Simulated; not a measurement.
Computed results, one entry a study.

```xyz
1
Lattice="7.500 0.000 0.000 0.000 7.500 0.000 0.000 0.000 2.180" Properties=species:S:1:pos:R:3 subject="Stretching the linear Ni chain" method="DFT PBE, plane waves, PAW; relaxation of a chain's period (and 2 further levels or steps)" program="unnamed code" settings_of_one_run="cutoff 420 eV, 1×1×35 k-mesh, Fermi-Dirac occupations, smearing width 0.05 eV, collinear spin, starting moments 1 μB" cost="11 runs, 4.9 min in all on 4 threads of Arm Neoverse V2, shared host (the runs of this entry)" notes="The run is spin-polarised, with a total moment of 1.16 μB a cell (absolute 1.19). Values taken over the cell’s volume include its vacuum. No search over magnetic orders was made; another may lie lower. For the perfect chain only parallel moments were started; its antiparallel and spiral orders were not tested. The lead’s cell of one atom keeps the chain straight and evenly spaced; a zigzag or dimerised form may lie lower." relaxed_cell_length="2.180 Å" conductance_at_period_x_0p88="3.08 G₀" conductance_at_period_x_1p0="3.00 G₀" conductance_at_period_x_1p13="3.00 G₀" conductance_at_period_x_1p3="1.86 G₀" absolute_moment_at_period_x_0p88="1.10 μB" absolute_moment_at_period_x_1p0="1.18 μB" absolute_moment_at_period_x_1p3="1.31 μB"
Ni    3.750    3.750    0.000
```

[Logs are printed without paths, hosts, clocks, repeated set-up lines and the standing remarks that a program may print on its own settings, such as how far it seeks lower states.]

[Hosts, paths, dates, database ids (printed as entryN), source tags and the programs' standing remarks are cut or masked in the printed files.]
